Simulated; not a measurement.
## PbO (model cell, started as NiAs type): a soft mode frozen in

Wanted: the energy along a soft mode of PbO (model cell, started as NiAs type) and the structure at the end.

Method: DFT PBEsol, scalar-relativistic, plane waves, PAW.

Most raw output is cut from this account.

The structure was built from a prototype and need not be the compound's stable phase.

### Step 1. Set-up

Symmetry: P6_3/mmc, No. 194, hexagonal system. The conventional cell has a = 3.544 Å, b = 3.544 Å, c = 6.426 Å, α = 90.00°, β = 90.00°, γ = 120.00°. Pb has 6 O at 2.60 Å nearest. Nearest to O lie 6 Pb at 2.60 Å. Farther neighbours and most contacts between anions are not listed.

Structure file:

```cif
data_structure
_symmetry_space_group_name_H-M 'P6_3/mmc'
_symmetry_Int_Tables_number 194
_cell_length_a 3.5436
_cell_length_b 3.5436
_cell_length_c 6.4263
_cell_angle_alpha 90.000
_cell_angle_beta 90.000
_cell_angle_gamma 120.000
_cell_volume 69.88
loop_
_atom_site_label
_atom_site_type_symbol
_atom_site_symmetry_multiplicity
_atom_site_Wyckoff_symbol
_atom_site_fract_x
_atom_site_fract_y
_atom_site_fract_z
_atom_site_occupancy
Pb1 Pb 2 a 0.00000 0.00000 0.00000 1
O1 O 2 c 0.33333 0.66667 0.25000 1
```

### Step 2. Phonons on a q mesh

The cell comes from relaxations at this level that are not shown. The mesh has a single point along some directions, so zone-edge points there are not solved. Linear response on a 3×3×1 q mesh gives force constants as far as a supercell of that size would.

Input file input.yaml:

```yaml
crystal:
  lattice:
    - [3.5435701249, -2.8791e-06, 0.0]
    - [-1.7717825691, 3.0688231878, 0.0]
    - [0.0, 0.0, 6.4262845469]
  atoms:
    - { symbol: Pb, position: [0.0, 0.0, 0.0] }
    - { symbol: Pb, position: [0.0, 0.0, 0.5] }
    - { symbol: O, position: [0.3333333333, 0.6666666667, 0.25] }
    - { symbol: O, position: [0.6666666667, 0.3333333333, 0.75] }
kpoints:
  mp_grid: { grid: [12, 12, 6] }
hamiltonian:
  xc: pbesol
scf:
  occupations: { method: methfessel_paxton, width: 0.15 }
output:
  eigenvalues: true
phonons:
  method: dfpt
  qmesh: [3, 3, 1]
  temperatures: { t_max: 1000, t_step: 50 }
  qpath:
    path:
      - [[0.0, 0.0, 0.0], [0.5, 0.0, 0.0], [0.33333333, 0.33333333, 0.0], [0.0, 0.0, 0.0], [0.0, 0.0, 0.5], [0.5, 0.0, 0.5], [0.33333333, 0.33333333, 0.5], [0.0, 0.0, 0.5]]
      - [[0.5, 0.0, 0.5], [0.5, 0.0, 0.0]]
      - [[0.33333333, 0.33333333, 0.5], [0.33333333, 0.33333333, 0.0]]
    npoints: 10
```

Command:

```
> dft run input.yaml --threads 4 --pin off --max-ram 7168MiB --backend cpu --events-out ev --progress --plain --runs-dir out
```

The job ended after 5.3 min (4 threads of Arm Neoverse V1, shared host; peak memory 3.4 GiB; 21 min of CPU time).

This step gave:

* volume per atom: 17.47 Å³
* gap on the k-mesh: 0 eV
* sum-rule residual before enforcement: 2.64e-5 eV/Å²
* point group: 6/mmm
* highest optical mode at the zone centre (no LO-TO term): 359.2 cm⁻¹
* lowest optical zone-centre mode: -187.1 cm⁻¹
* lowest mode on the q mesh (acoustic modes at Γ apart): -187.1 cm⁻¹
* highest frequency at a solved wavevector (no LO-TO term at Γ): 359.2 cm⁻¹

Frequencies (cm⁻¹) solved at each irreducible wavevector; negative means imaginary. Frequencies by wavevector, by row:

```tsv
q in reciprocal lattice units	star	mode 1	mode 2	mode 3	mode 4	mode 10	mode 11	mode 12
0 0 0	1	-187.1	-39	-39	0	228.6	228.6	359.2
0 0.3333 0	6	-120.1	-96.8	-39	17.9	239.8	255.8	317.6
0.3333 0.3333 0	2	-173.9	-53.5	67.6	67.6	220.1	220.1	313.1
```

Symmetry leaves 3 wavevectors to solve. The lowest mode among them, the acoustic zeros apart, lies at Γ and is imaginary, 187.1i cm⁻¹, so the energy falls along it.

### Step 3. The mode frozen in, largest atomic shift 0 Å

The mode followed lies at Γ with frequency 187.1i cm⁻¹, the softest among the wavevectors solved. At small amplitude the distorted cell has space group no. 186 by a symmetry search on the positions. The undistorted cell that holds it gives the zero of energy on the same k mesh.

input.yaml, the sections that differ from step 2:

```yaml
output:
  forces: true
  stress: true
  eigenvalues: true
# crystal, kpoints, hamiltonian, scf: as in step 2
# phonons: removed
```

Run time: 1.8 s. Hardware: 4 threads; peak memory 0.41 GiB.

This step gave:

```
pressure                         : 5.71e-4 GPa
energy from the undistorted cell : 0 meV/atom
```

The run ends at a pressure of 0.00 GPa.

### Step 4. The mode frozen in, largest atomic shift 0.45 Å

The atoms are moved along the unstable eigenvector, the largest shift by 0.45 Å, with the cell fixed.

input.yaml, the sections that differ from step 3:

```yaml
crystal:
  lattice:
    - [3.5435701249, -2.8791e-06, 0.0]
    - [-1.7717825691, 3.0688231878, 0.0]
    - [0.0, 0.0, 6.4262845469]
  atoms:
    - { symbol: Pb, position: [0.0, 0.0, 0.005406991] }
    - { symbol: Pb, position: [0.0, 0.0, 0.505406991] }
    - { symbol: O, position: [0.3333333333, 0.6666666667, 0.1799750895] }
    - { symbol: O, position: [0.6666666667, 0.3333333333, 0.6799750895] }
# kpoints, hamiltonian, scf, output: as in step 3
```

Run time: 3.2 s. Hardware: 4 threads; peak memory 0.38 GiB; 12 s of CPU time.

Numbers from this step:

```
pressure                         : 5.617 GPa
gap on the k-mesh                : 0.2500 eV
energy from the undistorted cell : -39.13 meV/atom
```

The energy, extrapolated to zero smearing, is -39.13 meV/atom against the undistorted cell.

The run ends at a pressure of 5.62 GPa, with forces up to 0.13 eV/Å.

### Step 5. Energy along the mode, all amplitudes (two of the runs are shown above)

An imaginary frequency means negative curvature, so the energy should fall and then rise again as anharmonic terms take over.

Numbers from this step:

```yaml
depth_at_the_lowest_point_sampled: 39.13 meV/atom
largest_atomic_shift_at_that_point: 0.45 Å
```

Table of energy from the parent by largest atomic shift:

```tsv
largest atomic shift (Å)	energy from the parent (meV/atom)
0.000	0
0.040	-0.886
0.080	-3.44
0.140	-9.84
0.220	-21.4
0.320	-35.2
0.450	-39.1
0.600	-3.98
```

Displacement at unit largest shift by atom:

```tsv
atom	x (Å)	y (Å)	z (Å)	size
Pb1	0.00	0.00	0.08	0.08
Pb2	0.00	0.00	0.08	0.08
O3	0.00	0.00	-1.00	1.00
O4	0.00	0.00	-1.00	1.00
```

The lowest of the steps tried is at 0.45 Å, 39.1 meV/atom below the parent; the bottom of the well need not coincide with a step.

### Step 6. Relaxation from the frozen mode

Starting from the lowest point found, all atoms and the cell are let go, so that strain and other modes of the same symmetry can join in.

input.yaml: that of step 4 with these lines changed.

```diff
@@ -20 +20,6 @@
   eigenvalues: true
+relax:
+  adjacent_minimum: "off"
+  f_tol: 0.002
+  max_steps: 120
+  cell: { stress_tol: 0.03 }
```

Elapsed: 47 s, on 4 threads; peak memory 0.44 GiB; 3.1 min of CPU time.

Relaxation path:

```tsv
step	energy less that of the first step (eV)	largest force component (eV/Å)	pressure (GPa)	volume (Å³)
1	0.0000	0.1348	5.62	69.88
2	-0.0819	0.1438	-1.41	75.57
3	-0.0918	0.1144	-0.56	74.82
4	-0.0966	0.0386	-0.17	75.02
5	-0.0975	0.0056	-0.05	75.25
6	-0.0976	0.0001	0.00	75.23
7*	-0.1214	0.0011	0.44	75.23
8	-0.1222	0.0017	0.12	75.87
9	-0.1218	0.0042	-0.02	76.11
10	-0.1217	0.0002	0.00	76.13
11*	-0.1241	0.0003	0.02	76.13
12	-0.1240	0.0006	0.00	76.18
13*	-0.1241	0.0006	0.00	76.18
```

Relaxation steps marked * repeat the geometry before them on a plane-wave basis chosen anew for their cell, so energy and pressure can jump there.

The run keeps the 12 symmetry operations that it works with, so distortions that break them were not tested.

```tsv
conventional cell, symmetrised	before	after	change
a (Å)	3.544	3.557	+0.4 %
b (Å)	3.544	3.557	+0.4 %
c (Å)	6.426	6.952	+8.2 %
volume (Å³/atom)	17.47	19.05	+9.0 %
```

The atoms that moved most (Å, as changes of fractional coordinates times the final cell):

```tsv
atom	dx	dy	dz	length
O4	0.000	0.000	-0.053	0.053
Pb1	0.000	0.000	0.053	0.053
Pb2	0.000	0.000	0.053	0.053
O3	0.000	0.000	-0.053	0.053
```

Final coordinates:

```xyz
4
Lattice="3.5571 0.0000 0.0000 -1.7785 3.0805 0.0000 0.0000 0.0000 6.9523" Properties=species:S:1:pos:R:3 pbc="T T T"
Pb    0.0000    0.0000    0.0901
Pb    0.0000    0.0000    3.5663
O     0.0000    2.0537    1.1987
O     1.7786    1.0268    4.6748
```

Numbers from this step:

| Property | Result |
| --- | --- |
| pressure | 0.001102 GPa |
| volume per atom | 19.05 Å³ |
| gap on the k-mesh | 0.6162 eV |

The distorted start has space group P6_3mc; the relaxation ends in P6_3mc.

### Step 7. The new phase in its own primitive cell

The relaxed structure is symmetrised, reduced to its primitive cell and relaxed tightly, as its phonons need.

Input file input.yaml:

```yaml
crystal:
  lattice:
    - [3.557100214, 0.0, 0.0]
    - [-1.778550107, 3.0805391491, 0.0]
    - [0.0, 0.0, 6.9522855124]
  atoms:
    - { symbol: Pb, position: [0.0, 0.0, 0.012965404] }
    - { symbol: Pb, position: [0.0, 0.0, 0.512965404] }
    - { symbol: O, position: [0.3333333333, 0.6666666667, 0.1724166765] }
    - { symbol: O, position: [0.6666666667, 0.3333333333, 0.6724166765] }
kpoints:
  mp_grid: { grid: [9, 9, 4] }
hamiltonian:
  xc: pbesol
scf:
  occupations: { method: fixed }
output:
  forces: true
  stress: true
  eigenvalues: true
relax:
  adjacent_minimum: "off"
  f_tol: 0.001
  max_steps: 60
  cell: { stress_tol: 0.01 }
```

Wall time 4.1 s (4 threads); peak memory 0.37 GiB.

Little changed from the start: no atom moved by 0.005 Å and no cell edge by 0.1 %.

This step gave:

```
pressure           : 0.001111 GPa
gap on the k-mesh  : 0.7698 eV
direct gap on mesh : 1.522 eV
```

The largest force component left is 0.83 meV/Å and the pressure is 0.001 GPa, within the tolerances set. The cell now holds 19.05 Å³/atom.

### Step 8. Modes of the new phase, k-mesh 9×9×4, occupations fixed

A relaxed structure may still be a saddle point, so its zone-centre modes are computed. The response to a homogeneous field gives the Born charges and the dielectric tensor, and its change with displacement the Raman tensors.

input.yaml: that of step 7 with these lines changed.

```diff
@@ -17,9 +17,7 @@
 output:
-  forces: true
-  stress: true
   eigenvalues: true
-relax:
-  adjacent_minimum: "off"
-  f_tol: 0.001
-  max_steps: 60
-  cell: { stress_tol: 0.01 }
+phonons:
+  method: dfpt
+  dielectric: true
+  rigid_motions: translations
+  raman: true
```

Elapsed: 7.6 min, on 4 threads; peak memory 2.2 GiB; 30 min of CPU time.

This step gave:

```yaml
sum_rule_residual_before_enforcement: 6.28e-5 eV/Å²
miss_of_the_charge_sum_rule: 0.009119 e
estimated_error_of_the_dielectric_tensor: 0.03080
estimated_error_of_the_born_charges: 0.02149 e
point_group: 6mm
highest_optical_mode_at_the_zone_centre_no_lo_to_term: 382.5 cm⁻¹
lowest_optical_zone_centre_mode: -11.18 cm⁻¹
mean_high_frequency_dielectric_constant: 8.618
largest_born_charge_third_of_the_trace: 2.855 e
top_of_the_zone_centre_spectrum_with_the_field: 392.2 cm⁻¹
```

Patterns of degenerate modes are one choice out of their space. Modes at Γ, with each element's share of the kinetic energy (negative means imaginary):

```tsv
mode	frequency (cm⁻¹)	symmetry	Pb %	O %
1	-11.2	E2	95	5
2	-11.2	E2	95	5
3	0.0	acoustic	93	7
4	0.0	acoustic	93	7
5	0.0	acoustic	93	7
6	93.2	B1	95	5
7	244.4	E1	7	93
8	244.4	E1	7	93
9	276.4	A1	7	93
10	284.9	E2	5	95
11	284.9	E2	5	95
12	382.5	B1	5	95
```

Displacements in mode 6 (93.2 cm⁻¹), the largest set to 1:
```
Pb1  0.00  0.00  1.00
Pb2  0.00  0.00 -1.00
O3   0.00  0.00  0.84
O4   0.00  0.00 -0.84
```

Displacements in mode 7 (244.4 cm⁻¹), the largest set to 1:
```
Pb1 -0.08  0.00  0.00
Pb2 -0.08  0.00  0.00
O3   1.00  0.00  0.00
O4   1.00  0.00  0.00
```

Optical modes at the zone centre, without and with the macroscopic field of the longitudinal modes; each column is sorted by frequency, so a row need not hold one and the same mode. Modes with and without the field, by row:

```tsv
rank among optical modes	no field (cm⁻¹)	q along (1, 0, 0) (cm⁻¹)	q along (0, 0, 1) (cm⁻¹)
1	-11.2	-11.2	-11.2
2	-11.2	-11.2	-11.2
3	93.2	93.2	93.2
4	244.4	244.4	244.4
5	244.4	276.4	244.4
6	276.4	284.9	284.9
7	284.9	284.9	284.9
8	284.9	382.5	370.3
9	382.5	392.2	382.5
```

Born charge (rows field, columns displacement) (e), principal values of the symmetric part by kind of site:

```tsv
atom	atoms with these values	low	middle	high	mean
Pb1	2	2.44	3.06	3.06	2.85
O3	2	-3.06	-3.06	-2.44	-2.85
```

In full for Pb1:

```
3.06 0.00 0.00
0.00 3.06 0.00
0.00 0.00 2.44
```

High-frequency dielectric tensor:

```
8.68 0.00 0.00
0.00 8.68 0.00
0.00 0.00 8.49
```

Transverse modes; imaginary modes are left out. Infrared lines, with heights relative to the strongest:

```tsv
position (cm⁻¹)	label	relative intensity
93	B1	0.0
244	E1	100
276	A1	32
285	E2	0.0
382	B1	0.0
```

Activity x (w_L - w)^4 (n + 1)/w, 532 nm, 300 K; imaginary modes are left out; the tensors are static ones, while 532 nm light lies above the computed direct gap, where resonance would change the heights; modes without the macroscopic field alone. Lines of the Raman spectrum (strongest = 100):

```tsv
position (cm⁻¹)	label	relative intensity
93	B1	0.0
244	E1	5.2
276	A1	100
285	E2	41
382	B1	0.0
```

Before it was imposed, the acoustic sum rule was missed by 6.3e-5 eV/Å² and the charge sum rule by 0.0091 e. Small misses are needed for a sound result but don't prove that mesh and cutoff are converged. The lowest optical mode is imaginary, 11.2i cm⁻¹, so the energy falls along it.

The log warns of the k mesh: “the force constants stand on the 9×9×4 k-mesh, whose period is 11.76 times the interband length at k = (0.0000, 0.1111, 0.0000), direct gap 1.532 eV, under 14: take them and everything formed from them as unconverged”.

### Step 9. Outcome

```yaml
unstable_mode_of_the_parent: q = (0, 0, 0), 187i cm⁻¹
depth_at_the_lowest_point_sampled: 39.1 meV/atom
largest_atomic_shift_at_that_point: 0.45 Å
space_group_reached_within_0p01_a: P6_3mc
energy_gained_over_the_parent_first_relaxation_on_the_mesh_of_the_frozen_mode: 70.1 meV/atom
volume_per_atom_phase_reached: 19.0 Å³
gap_on_the_k_mesh_phase_reached: 0.770 eV
lowest_optical_zone_centre_mode_phase_reached: -11.2 cm⁻¹
highest_optical_mode_at_the_zone_centre_no_lo_to_term_phase_reached: 382 cm⁻¹
```

What this shows: Along this mode the structure falls into P6_3mc, 70.1 meV/atom below the parent. At the parent's cell the well is 39.13 meV/atom deep on the steps tried, with its lowest point at a shift of 0.45 Å. Relaxing atoms and cell changes the gain by +30.98 meV/atom against the lowest step (energies at zero smearing). The new phase still has an imaginary mode at the zone centre of its cell, so it is a saddle point on the way to a lower structure. Of the 2 patterns followed to their end from this parent, this one reaches the lowest energy. Each path keeps the symmetry of its pattern, so a lower phase may lie along a pattern not tried. With the field response the log warns that the k mesh is coarse for the force constants too, so the frequencies may not be converged. The q mesh is too sparse to interpolate, so only the solved wavevectors are given. With no gap, or one that is small against the smearing, the frequencies hang on the k mesh and the smearing, most of all near Kohn anomalies. A semilocal functional can close a gap that the real compound would have, so the metallic treatment may be an artefact of the level. Spin-orbit coupling is left out, which can matter for the heavy elements here. The starting cell was built on a prototype and not taken from a measurement, so the phase need not exist.

[Logs are printed without paths, hosts, clocks, repeated set-up lines and the standing remarks that a program may print on its own settings, such as how far it seeks lower states.]

[Hosts, paths, dates, database ids (printed as entryN), source tags and the programs' standing remarks are cut or masked in the printed files.]
